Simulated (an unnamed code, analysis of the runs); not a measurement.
# Scatterers in a linear Cu chain, part 4 of 5

Wanted: T(E), conductance and thermopower of the chain with each of a few defects.

unnamed code; DFT LDA, plane waves, PAW; relaxation of a chain's period (the session's first sound run).

So far, transmission at the energy nearest the Fermi level, one spin: step 5 (the open system, 14 atoms, defect C set into the chain) 0.633. Also channels at the energy nearest the Fermi level, one spin: step 5 1.

## 7. Transmission, 13 atoms, defect one atom moved sideways, not relaxed

This step: DFT LDA, plane waves, PAW; transmission of a junction in a chain (unnamed code).

System of this step: linear Cu chain, one atom moved sideways, not relaxed. The cell holds 13 atoms: 13 Cu. Its edges and angles: a = 7.500 Å, b = 7.500 Å, c = 28.793 Å, α = 90.0°, β = 90.0°, γ = 90.0°. Regions: held atoms, 8 atoms (8 Cu); free atoms, 5 atoms (5 Cu). Vacuum lies along a and b. The structure's axis is c.

The transmission is computed for this geometry in the same way.

input.yaml reads:

```yaml
crystal:
  lattice:
    - [7.5, 0.0, 0.0]
    - [0.0, 7.5, 0.0]
    - [0.0, 0.0, 28.7925090925]
  atoms:
    - { symbol: Cu, position: [0.5, 0.5, 0.0] }
    - { symbol: Cu, position: [0.5, 0.5, 0.076923077] }
    - { symbol: Cu, position: [0.5, 0.5, 0.153846154] }
    - { symbol: Cu, position: [0.5, 0.5, 0.230769231] }
    - { symbol: Cu, position: [0.5, 0.5, 0.307692308] }
    - { symbol: Cu, position: [0.5, 0.5, 0.384615385] }
    - { symbol: Cu, position: [0.66, 0.5, 0.461538462] }
    - { symbol: Cu, position: [0.5, 0.5, 0.538461538] }
    - { symbol: Cu, position: [0.5, 0.5, 0.615384615] }
    - { symbol: Cu, position: [0.5, 0.5, 0.692307692] }
    - { symbol: Cu, position: [0.5, 0.5, 0.769230769] }
    - { symbol: Cu, position: [0.5, 0.5, 0.846153846] }
    - { symbol: Cu, position: [0.5, 0.5, 0.923076923] }
kpoints:
  mp_grid: { grid: [1, 1, 5] }
scf:
  occupations: { method: fermi_dirac, width: 0.05 }
hamiltonian:
  xc: lda
output:
  transmission:
    e_range: [-2, 2]
    de: 0.035
    kmesh: [1, 1]
    reduced_basis: true
    leads: [[12, 0]]
  dos: { projected: true, e_range: [-4, 3] }
  write_potential: true
  write_density: true
  volumetric_format: npy
```

Started as:

```bash
$ dft run input.yaml --threads 4 --pin off --max-ram 8192MiB --backend cpu --events-out ev --progress --plain --runs-dir out
```

Numbers of over 12 decimals in the logs are rounded to 6 here.

What it wrote:

```text
[...]
Crystal: 13 atoms, lattice volume = 1619.579 Å³
Basis set: ecut = 420 eV, 31649 PW (Γ)
Bands: 149, of which v1, the nominal top of the filled ones, is band 124 counted from 1 (123 counted from 0)
Symmetry: 4 space group operations
[...]
k-points: 3 of 5
[...]
SCF iter   1: F=—  HF=-85190.414898 eV  |F-HF|=—  |Δ(HF+E_count)|=         —  Δρ=5.78e-3  dr2=2.45e-1  ethr=1.77e-3  ⟨swp⟩=7.7  Hψ=1924  notcnv=0  defer=23
[...]
SCF iter  14: F=-85190.411088 eV  HF=-85190.411088 eV  |F-HF|=5.35e-8  |Δ(HF+E_count)|=  5.82e-11  Δρ=2.00e-6  dr2=6.93e-8  ethr=4.05e-11  ⟨swp⟩=2.0  Hψ=831  notcnv=0
SCF 1 converged in 14 iterations: F = -85190.411088 eV  dr2 = 6.93e-8
[...]
transmission: 36 of 216 steps passed
transmission: 72 of 216 steps passed
[...]
transmission: 216 of 216 steps passed
SCF converged after 14 iterations
Free energy (F): -85190.411088 eV
[...]
Internal energy: -85190.243112 eV  (E = F + TS)
E sigma→0 (E₀):  -85190.327100 eV
Entropy (-TS):   -0.167977 eV (-12.921 meV/atom)
Fermi energy:    -3.487549 eV
[...]
--- Band table (eV) ---
  k-point 0: bands = [... 120 lower, -3.6561, -3.6300, -3.5914, -3.5763, -2.9225, -2.8303, -1.5007, -1.1861, ... 21 higher]
  k-point 1: bands = [... 120 lower, -3.6476, -3.6298, -3.5869, -3.5793, -3.1248, -2.6055, -1.6941, -1.0147, ... 21 higher]
  k-point 2: bands = [... 120 lower, -3.6363, -3.5976, -3.5852, -3.5174, -3.3387, -2.3353, -1.9761, -0.8265, ... 21 higher]
--- Transmission ---
  basis      : 497 plane waves across, 36 finite elements along
  points     : 1, standing for a mesh of 1 x 1
[...]
filled         : 43.6 meV over the level at which it is neutral
    channels       : 1.000000e0 a spin
[...]
junction   : crystal 0 to crystal 0, -0.41 to 26.17 Å
    transmission   : 9.999798e-1 a spin
[...]
conductance    : 1.3814e14 S/m² at 300 K (1.3990e14 on every other energy)
[...]
resistance     : 7.8619e-4 Ω µm² beyond half of each lead's own
```

It took 55 s on 4 threads of Intel Xeon Platinum 8259CL at 2.50GHz (Skylake/Cascade Lake), shared host; peak memory 3.1 GiB.

Numbers from this step:

- energy at zero smearing: -85190.3271 eV
- transmission at the energy nearest the Fermi level, one spin: 1.0000
- step of the lead's Hamiltonian: 1.1 meV
- conductance of the junction: 1.003 G₀

The transmission, one spin by energy, zero at the Fermi level:

| energy (eV) | transmission, one spin |
| --- | --- |
| -2.00 | 0.806 |
| -1.90 | 0.864 |
| -1.79 | 0.908 |
| -1.69 | 0.934 |
| -1.58 | 0.939 |
| -1.48 | 0.934 |
| -1.37 | 0.939 |
| -1.23 | 1.12 |
| -1.12 | 1.65 |
| -1.02 | 2.61 |
| -0.92 | 3.06 |
| -0.81 | 3.43 |
| -0.70 | 3.08 |
| -0.60 | 2.81 |
| -0.49 | 1.58 |
| -0.39 | 1.27 |
| -0.28 | 1.23 |
| -0.18 | 1.21 |
| -0.07 | 0.995 |
| -0.01 | 1.000 |
| 0.07 | 0.998 |
| 0.17 | 0.991 |
| 0.28 | 0.984 |
| 0.38 | 0.975 |
| 0.48 | 0.964 |
| 0.59 | 0.953 |
| 0.69 | 0.941 |
| 0.80 | 0.928 |
| 0.91 | 0.914 |
| 1.01 | 0.900 |
| 1.11 | 0.886 |
| 1.22 | 0.870 |
| 1.36 | 0.849 |
| 1.47 | 0.831 |
| 1.57 | 0.813 |
| 1.68 | 0.793 |
| 1.78 | 0.772 |
| 1.89 | 0.748 |
| 1.99 | 0.722 |

Table of open channels of the lead, one spin by energy, zero at the Fermi level:

| energy (eV) | open channels of the lead, one spin |
| --- | --- |
| -2.00 | 3 |
| -1.90 | 3 |
| -1.79 | 3 |
| -1.69 | 3 |
| -1.58 | 3 |
| -1.48 | 3 |
| -1.37 | 3 |
| -1.23 | 4 |
| -1.12 | 4 |
| -1.02 | 4 |
| -0.92 | 6 |
| -0.81 | 6 |
| -0.70 | 6 |
| -0.60 | 6 |
| -0.49 | 4 |
| -0.39 | 4 |
| -0.28 | 4 |
| -0.18 | 4 |
| -0.07 | 3 |
| -0.01 | 1 |
| 0.07 | 1 |
| 0.17 | 1 |
| 0.28 | 1 |
| 0.38 | 1 |
| 0.48 | 1 |
| 0.59 | 1 |
| 0.69 | 1 |
| 0.80 | 1 |
| 0.91 | 1 |
| 1.01 | 1 |
| 1.11 | 1 |
| 1.22 | 1 |
| 1.36 | 1 |
| 1.47 | 1 |
| 1.57 | 1 |
| 1.68 | 1 |
| 1.78 | 1 |
| 1.89 | 1 |
| 1.99 | 1 |

Projected DOS an atom over height of the atomic layer and energy from the Fermi level. Layers: Cu Cu Cu Cu Cu Cu Cu Cu Cu Cu Cu Cu Cu (hydrogen named only where alone); broadened by a Gaussian of 0.15 eV, since few k-points sample the long cell.

Ten even steps from '0' (0.0 states/eV) to '9' (11.9 states/eV), each cell a mean:
```
0000000000000
0000000000000
0000000000000
0000000000000
0000000000000
0000000000000
2222321232222
4443553553444
6676788876766
7777679767777
4444345434444
2222222222222
1211221221121
2222211122222
1111000001111
0000000000000
0000000000000
0000000000000
0000000000000
0000000000000
0000000000000
0000000000000
```
Columns: height of the atomic layer (Å) from 1.1e-9 to 26.6; rows upwards: energy from the Fermi level (eV) from -3.98 to 1.47.

The conductance is 1.00 G₀, with 1 channel a spin open in the lead. The lead's Hamiltonian steps by 1.1 meV, which the program lets pass, though it counts in the error estimate.

## 8. Landauer integrals, 13 atoms

This step: Landauer integrals over the computed T(E), interpolated linearly between its energies (analysis of the runs above).

Numbers from this step:

| Property | Result |
| --- | --- |
| conductance at 300 K, interpolated from T(E) | 1.003 G₀ |
| thermopower at 300 K | 1.620 μV/K |
| Lorenz number over L0 | 1.022 |

T(E) held rigid; rough near sharp steps of T(E). Table of conductance at 300 K by shift of the leads' level:

| shift of the leads' level (eV) | conductance at 300 K (G₀) |
| --- | --- |
| -1.65 | 0.936 |
| -1.55 | 0.938 |
| -1.45 | 0.935 |
| -1.40 | 0.940 |
| -1.30 | 0.997 |
| -1.20 | 1.27 |
| -1.10 | 1.90 |
| -1.05 | 2.31 |
| -0.95 | 2.91 |
| -0.85 | 3.26 |
| -0.75 | 3.19 |
| -0.65 | 2.93 |
| -0.60 | 2.79 |
| -0.50 | 1.92 |
| -0.40 | 1.32 |
| -0.30 | 1.24 |
| -0.20 | 1.20 |
| -0.15 | 1.16 |
| -0.05 | 1.02 |
| 0.05 | 0.998 |
| 0.15 | 0.993 |
| 0.20 | 0.989 |
| 0.30 | 0.982 |
| 0.40 | 0.973 |
| 0.50 | 0.963 |
| 0.60 | 0.952 |
| 0.65 | 0.946 |
| 0.75 | 0.934 |
| 0.85 | 0.921 |
| 0.95 | 0.908 |
| 1.05 | 0.895 |
| 1.10 | 0.888 |
| 1.20 | 0.873 |
| 1.30 | 0.858 |
| 1.40 | 0.842 |
| 1.45 | 0.834 |
| 1.55 | 0.816 |
| 1.65 | 0.798 |

T(E) held rigid; rough near sharp steps of T(E). Table of thermopower at 300 K by shift of the leads' level:

| shift of the leads' level (eV) | thermopower at 300 K (μV/K) |
| --- | --- |
| -1.65 | -0.697 |
| -1.55 | 0.160 |
| -1.40 | -1.63 |
| -1.30 | -9.90 |
| -1.20 | -25.5 |
| -1.10 | -30.1 |
| -0.95 | -11.1 |
| -0.85 | -4.11 |
| -0.75 | 4.72 |
| -0.65 | 7.19 |
| -0.50 | 40.3 |
| -0.40 | 12.1 |
| -0.30 | 2.48 |
| -0.15 | 7.36 |
| -0.05 | 5.66 |
| 0.05 | 0.573 |
| 0.15 | 0.472 |
| 0.30 | 0.622 |
| 0.40 | 0.713 |
| 0.50 | 0.796 |
| 0.65 | 0.902 |
| 0.75 | 0.964 |
| 0.85 | 1.02 |
| 0.95 | 1.08 |
| 1.10 | 1.17 |
| 1.20 | 1.24 |
| 1.30 | 1.33 |
| 1.40 | 1.43 |
| 1.55 | 1.61 |
| 1.65 | 1.77 |

The two levels move by half the bias each and T(E) is held rigid. The current from the zero-bias T(E) by bias:

| bias (V) | current from the zero-bias T(E) (μA) |
| --- | --- |
| 0.000 | 0 |
| 0.100 | 7.79 |
| 0.200 | 15.7 |
| 0.300 | 23.9 |
| 0.400 | 32.4 |
| 0.500 | 40.9 |
| 0.600 | 49.5 |
| 0.700 | 58.1 |
| 0.800 | 66.9 |
| 0.900 | 76.0 |
| 1.000 | 86.2 |
| 1.100 | 98.5 |
| 1.200 | 113 |
| 1.300 | 127 |
| 1.400 | 143 |
| 1.500 | 158 |
| 1.600 | 174 |
| 1.700 | 191 |
| 1.800 | 207 |
| 1.900 | 222 |
| 2.000 | 236 |

The thermopower is 1.62 μV/K. The Lorenz ratio is 1.02, where the Wiedemann-Franz law gives 1. Moving the level by up to 0.1 eV either way gives 0.44 to 10 μV/K.

## 9. Relaxing the junction, k-mesh 1×1×3, defect F placed at the side, top site

This step: DFT LDA, plane waves, PAW; relaxation of a junction in a chain, ends held (unnamed code).

System of this step: linear Cu chain, F placed at the side, top site. The cell holds 14 atoms: 13 Cu and 1 F. Cell: a = 7.500 Å, b = 7.500 Å, c = 28.793 Å, α = 90.0°, β = 90.0°, γ = 90.0°. Regions: held atoms, 7 atoms (7 Cu); free atoms, 7 atoms (6 Cu and 1 F). Vacuum lies along a and b. The structure's axis is c.

7 atoms at the defect are free to relax, while 7 stay where the perfect chain has them, so that the ends still repeat as a lead.

Changes to input.yaml since step 7:

```diff
@@ -12,3 +12,3 @@
     - { symbol: Cu, position: [0.5, 0.5, 0.384615385] }
-    - { symbol: Cu, position: [0.66, 0.5, 0.461538462] }
+    - { symbol: Cu, position: [0.5, 0.5, 0.461538462] }
     - { symbol: Cu, position: [0.5, 0.5, 0.538461538] }
@@ -19,4 +19,5 @@
     - { symbol: Cu, position: [0.5, 0.5, 0.923076923] }
+    - { symbol: F, position: [0.5, 0.74444, 0.461538462] }
 kpoints:
-  mp_grid: { grid: [1, 1, 5] }
+  mp_grid: { grid: [1, 1, 3] }
 scf:
@@ -25,12 +26,5 @@
   xc: lda
-output:
-  transmission:
-    e_range: [-2, 2]
-    de: 0.035
-    kmesh: [1, 1]
-    reduced_basis: true
-    leads: [[12, 0]]
-  dos: { projected: true, e_range: [-4, 3] }
-  write_potential: true
-  write_density: true
-  volumetric_format: npy
+relax:
+  constraints: [{ sites: [0, 1, 2, 3, 10, 11, 12] }]
+  f_tol: 0.03
+  max_steps: 40
```

What it wrote:

```text
Warning: crystal.symmetry: narrowed to the stabiliser of the relax constraints — unitary ops 4 → 2; lowered at sites 3, 9 (the operations that carried what is held of a site onto what its image site leaves free; the constrained walk keeps no symmetry that its constraints do not admit)
[...]
Crystal: 14 atoms, lattice volume = 1619.579 Å³
Basis set: ecut = 420 eV, 31649 PW (Γ)
Bands: 153, of which v1, the nominal top of the filled ones, is band 127 counted from 1 (126 counted from 0)
Symmetry: 2 space group operations
k-points: 2 of 3 (time reversal used)
[...]
SCF iter   1: F=—  HF=-85983.750228 eV  |F-HF|=—  |Δ(HF+E_count)|=         —  Δρ=7.83e-3  dr2=1.54e0  ethr=1.77e-3  ⟨swp⟩=6.5  Hψ=1225  notcnv=0  defer=9
[...]
SCF iter  12: F=-85983.706600 eV  HF=-85983.706615 eV  |F-HF|=1.53e-5  |Δ(HF+E_count)|=   1.44e-6  Δρ=3.06e-5  dr2=1.68e-5  ethr=8.86e-9  ⟨swp⟩=4.0  Hψ=790  notcnv=0
SCF 1 converged in 12 iterations: F = -85983.706600 eV  dr2 = 1.68e-5
[...]
relax step   1: F+E_penalty+E_count = -85983.70659980 eV  Δ(F+E_penalty+E_count) = +0.000e0 eV  max|allowed force component| = 1.718e0 eV/Å  Δτ_max = 0.0000 Å  (12 SCF iters, dr2 threshold 2.25e-5 eV, accepted)
[...]
SCF iter   8: F=-85983.795496 eV  HF=-85983.795530 eV  |F-HF|=3.41e-5  |Δ(HF+E_count)|=   7.74e-6  Δρ=3.88e-5  dr2=4.50e-5  ethr=3.94e-8  ⟨swp⟩=2.0  Hψ=852  notcnv=0
SCF 2 converged in 8 iterations: F = -85983.795496 eV  dr2 = 4.50e-5
relax step   2: F+E_penalty+E_count = -85983.79549608 eV  Δ(F+E_penalty+E_count) = -8.890e-2 eV  max|allowed force component| = 1.155e0 eV/Å  Δτ_max = 0.0689 Å  (8 SCF iters, dr2 threshold 1.00e-4 eV, accepted)
[...]
SCF iter  10: F=-85983.957908 eV  HF=-85983.957912 eV  |F-HF|=4.16e-6  |Δ(HF+E_count)|=   1.86e-5  Δρ=4.73e-5  dr2=2.93e-5  ethr=3.28e-8  ⟨swp⟩=3.0  Hψ=930  notcnv=0
SCF 3 converged in 10 iterations: F = -85983.957908 eV  dr2 = 2.93e-5
relax step   3: F+E_penalty+E_count = -85983.95790823 eV  Δ(F+E_penalty+E_count) = -1.624e-1 eV  max|allowed force component| = 1.208e0 eV/Å  Δτ_max = 0.1977 Å  (10 SCF iters, dr2 threshold 8.34e-5 eV, accepted)
[... from here on, the SCF cycles and remarks between the steps are left out ...]
relax step   4: F+E_penalty+E_count = -85984.16600340 eV  Δ(F+E_penalty+E_count) = -2.081e-1 eV  max|allowed force component| = 1.666e0 eV/Å  Δτ_max = 0.1953 Å  (10 SCF iters, dr2 threshold 1.00e-4 eV, accepted)
relax step   5: F+E_penalty+E_count = -85984.35713964 eV  Δ(F+E_penalty+E_count) = -1.911e-1 eV  max|allowed force component| = 1.834e0 eV/Å  Δτ_max = 0.1996 Å  (10 SCF iters, dr2 threshold 1.00e-4 eV, accepted)
relax step   6: F+E_penalty+E_count = -85984.52113935 eV  Δ(F+E_penalty+E_count) = -1.640e-1 eV  max|allowed force component| = 7.571e-1 eV/Å  Δτ_max = 0.1950 Å  (11 SCF iters, dr2 threshold 1.00e-4 eV, accepted)
relax step   7: F+E_penalty+E_count = -85984.62059922 eV  Δ(F+E_penalty+E_count) = -9.946e-2 eV  max|allowed force component| = 6.667e-1 eV/Å  Δτ_max = 0.2000 Å  (8 SCF iters, dr2 threshold 9.77e-5 eV, accepted)
relax step   8: F+E_penalty+E_count = -85984.70381056 eV  Δ(F+E_penalty+E_count) = -8.321e-2 eV  max|allowed force component| = 2.770e-1 eV/Å  Δτ_max = 0.1924 Å  (8 SCF iters, dr2 threshold 7.57e-5 eV, accepted)
relax step   9: F+E_penalty+E_count = -85984.72638294 eV  Δ(F+E_penalty+E_count) = -2.257e-2 eV  max|allowed force component| = 7.433e-2 eV/Å  Δτ_max = 0.2000 Å  (9 SCF iters, dr2 threshold 1.32e-5 eV, accepted)
relax step  10: F+E_penalty+E_count = -85984.73019908 eV  Δ(F+E_penalty+E_count) = -3.816e-3 eV  max|allowed force component| = 6.194e-2 eV/Å  Δτ_max = 0.1797 Å  (17 SCF iters, accepted)
relax step  11: F+E_penalty+E_count = -85984.73526779 eV  Δ(F+E_penalty+E_count) = -5.069e-3 eV  max|allowed force component| = 2.608e-2 eV/Å  Δτ_max = 0.0803 Å  (13 SCF iters, accepted)
SCF iter   1: F=—  HF=-85984.740761 eV  |F-HF|=—  |Δ(HF+E_count)|=         —  Δρ=1.20e-3  dr2=1.23e-2  ethr=6.03e-5  ⟨swp⟩=3.0  Hψ=562  notcnv=0  defer=29
[...]
SCF iter  11: F=-85984.735812 eV  HF=-85984.735812 eV  |F-HF|=7.18e-8  |Δ(HF+E_count)|=   7.12e-9  Δρ=2.29e-6  dr2=8.99e-8  ethr=3.94e-11  ⟨swp⟩=3.5  Hψ=794  notcnv=0
SCF 12 converged in 11 iterations: F = -85984.735812 eV  dr2 = 8.99e-8
relax step  12: F+E_penalty+E_count = -85984.73581226 eV  Δ(F+E_penalty+E_count) = -5.445e-4 eV  max|allowed force component| = 2.721e-2 eV/Å  Δτ_max = 0.0411 Å  (11 SCF iters, accepted)
SCF converged after 11 iterations
Free energy (F): -85984.735812 eV
[...]
Internal energy: -85984.602614 eV  (E = F + TS)
E sigma→0 (E₀):  -85984.669213 eV
Entropy (-TS):   -0.133199 eV (-9.514 meV/atom)
Fermi energy:    -3.363013 eV
[...]
--- Forces (eV/Å), atoms counted from 1 ---
  atom   1  Cu     0.00000000    -0.00079898     0.05977007
  atom   2  Cu     0.00000000    -0.03516111    -0.07308032
  atom   3  Cu     0.00000000    -0.02249456     0.12349051
  atom   4  Cu     0.00000000     0.05838296     0.84196743
  atom   5  Cu     0.00000000     0.00671244     0.00545982
  atom   6  Cu     0.00000000    -0.00352637    -0.02720871
  atom   7  Cu     0.00000000    -0.01606551    -0.00190527
  atom   8  Cu     0.00000000    -0.00724424     0.01630831
  atom   9  Cu     0.00000000     0.00193841    -0.00056808
  atom  10  Cu     0.00000000    -0.00336105    -0.00001564
  atom  11  Cu     0.00000000    -0.02169530    -0.92079778
  atom  12  Cu     0.00000000     0.00797791     0.02811018
  atom  13  Cu     0.00000000     0.01517153    -0.05621504
  atom  14  F      0.00000000     0.02018031     0.00466495
  max |Σ_I F_I| component: 1.96e-5 eV/Å
--- Relaxed structure (12 steps of the walk, 12 accepted, 0 SCFs on fresh bases) ---
  F+E_penalty+E_count = -85984.73581226 eV   max|allowed force component| = 2.721e-2 eV/Å
  atoms:
    - { symbol: Cu, position: [0.5, 0.5, 7.142856246953955e-11] }
    - { symbol: Cu, position: [0.5, 0.5, 0.076923] }
    - { symbol: Cu, position: [0.5, 0.5, 0.153846] }
    - { symbol: Cu, position: [0.5, 0.5, 0.230769] }
    - { symbol: Cu, position: [0.5, 0.441057, 0.314470] }
    - { symbol: Cu, position: [0.5, 0.527838, 0.391960] }
    - { symbol: Cu, position: [0.5, 0.350480, 0.460409] }
    - { symbol: Cu, position: [0.5, 0.536587, 0.526825] }
    - { symbol: Cu, position: [0.5, 0.454826, 0.604583] }
    - { symbol: Cu, position: [0.5, 0.528629, 0.686212] }
    - { symbol: Cu, position: [0.5, 0.5, 0.769231] }
    - { symbol: Cu, position: [0.5, 0.5, 0.846154] }
    - { symbol: Cu, position: [0.5, 0.5, 0.923077] }
    - { symbol: F, position: [0.5, 0.608521, 0.458736] }
```

Wall time 1.9 min (4 threads); peak memory 2.2 GiB; 7.2 min of CPU time.

This run has no spin polarisation, although Cu can carry a moment.

Step by step:

| step | energy less that of the first step (eV) | largest force component (eV/Å) |
| --- | --- | --- |
| 1 | 0.0000 | 1.7181 |
| 2 | -0.0889 | 1.1552 |
| 3 | -0.2513 | 1.2076 |
| 4 | -0.4594 | 1.6663 |
| 5 | -0.6505 | 1.8342 |
| 6 | -0.8145 | 0.7571 |
| 7 | -0.9140 | 0.6667 |
| 8 | -0.9972 | 0.2770 |
| 9 | -1.0198 | 0.0743 |
| 10 | -1.0236 | 0.0619 |
| 11 | -1.0287 | 0.0261 |
| 12 | -1.0292 | 0.0272 |

The atoms that moved most (Å):

| atom | dx | dy | dz | length |
| --- | --- | --- | --- | --- |
| Cu7 | 0.000 | -1.121 | -0.033 | 1.122 |
| F14 | 0.000 | -1.019 | -0.081 | 1.023 |
| Cu5 | 0.000 | -0.442 | 0.195 | 0.483 |
| Cu9 | 0.000 | -0.339 | -0.311 | 0.460 |
| Cu8 | 0.000 | 0.274 | -0.335 | 0.433 |
| Cu6 | 0.000 | 0.209 | 0.211 | 0.297 |
| Cu10 | 0.000 | 0.215 | -0.176 | 0.277 |

This step gave:

* energy at zero smearing: -85984.6692 eV

The largest force component on a free atom ends at 0.027 eV/Å, under the limit of 0.03. F ends nearest to Cu at 1.94 Å, Cu at 2.02 Å and Cu at 2.03 Å. 3 atoms of the wire itself, hydrogen apart, moved by over 0.45 Å, up to 1.12 Å.

[end of part 4 of 5]

[Logs are printed without paths, hosts, clocks, repeated set-up lines and the standing remarks that a program may print on its own settings, such as how far it seeks lower states.]

[Hosts, paths, dates, database ids (printed as entryN), source tags and the programs' standing remarks are cut or masked in the printed files.]
